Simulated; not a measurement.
# Calculated records

## Surface bands of Si(111)-(1x1)-Bi, top site, H below

The cell holds 12 atoms: 1 H, 10 Si and 1 Bi. Cell: a = 3.840 Å, b = 3.840 Å, c = 35.414 Å, α = 90.0°, β = 90.0°, γ = 120.0°. Vacuum lies along c.

```xyz
12
Lattice="3.8396 0.0000 0.0000 -1.9198 3.3252 0.0000 0.0000 0.0000 35.4138" Properties=species:S:1:pos:R:3
H     0.0000    0.0000    8.9956
Si    0.0000    0.0000   10.5000
Si    1.9198    1.1084   11.2838
Si    1.9198    1.1084   13.6350
Si    0.0000    2.2168   14.4188
Si    0.0000    2.2168   16.7863
Si    0.0000    0.0000   17.5871
Si    0.0000    0.0000   19.9539
Si    1.9198    1.1084   20.7535
Si    1.9198    1.1084   23.1253
Si    0.0000    2.2168   23.9295
Bi    0.0000    2.2168   26.6131
```

```yaml
method: plane-wave DFT, PBE, built-in PAW (and 2 further levels or steps)
program: unnamed code
settings_of_one_run: cutoff 420 eV, 12×12×1 k-mesh, smearing width 0.05 eV, surface Si(111)-(1x1)-Bi, top site, H below
cost: 5 runs, 6.2 min in all on 4 threads of Intel Xeon 6975P-C (Granite Rapids), shared host (the runs of this entry)
notes: The program’s warnings: xc potential rough in thin density. The in-plane lattice is held at a typed value, so part of the relaxation answers the strain against the functional’s own lattice constant. Image-potential states are missing at this level, since the potential falls off too fast in the vacuum.
work_function_upper_face: 3.98 eV
work_function_lower_face: 4.55 eV
largest_split_over_2k_that_stays_linear_in_k: 0.113 eV Å
surface_weighted_level_nearest_the_fermi_level_at_k: -1.49 eV
surface_weighted_level_nearest_the_fermi_level_at_m: 1.34 eV
```

5 levels at the symmetry points, from 3 eV under the Fermi level to 2.0 eV over it, pass the bound for weight on the outer layers; the nearest lies at +1.34 eV at M. Levels are listed where the outer two layers of both faces together hold 0.3 more of the projected weight than an even spread would give them (0.9 at most); these levels are without spin-orbit coupling; free-electron-like surface states are only partly caught by such projections, and levels that are merely confined by the slab can pass too.

[Logs are printed without paths, hosts, clocks, repeated set-up lines and the standing remarks that a program may print on its own settings, such as how far it seeks lower states.]

[Hosts, paths, dates, database ids (printed as entryN), source tags and the programs' standing remarks are cut or masked in the printed files.]

[Maps of the electrostatic potential energy from the program leave out the sawtooth potential of an applied field or a dipole correction, so their vacuum need not be flat; planar profiles and work functions include it.]
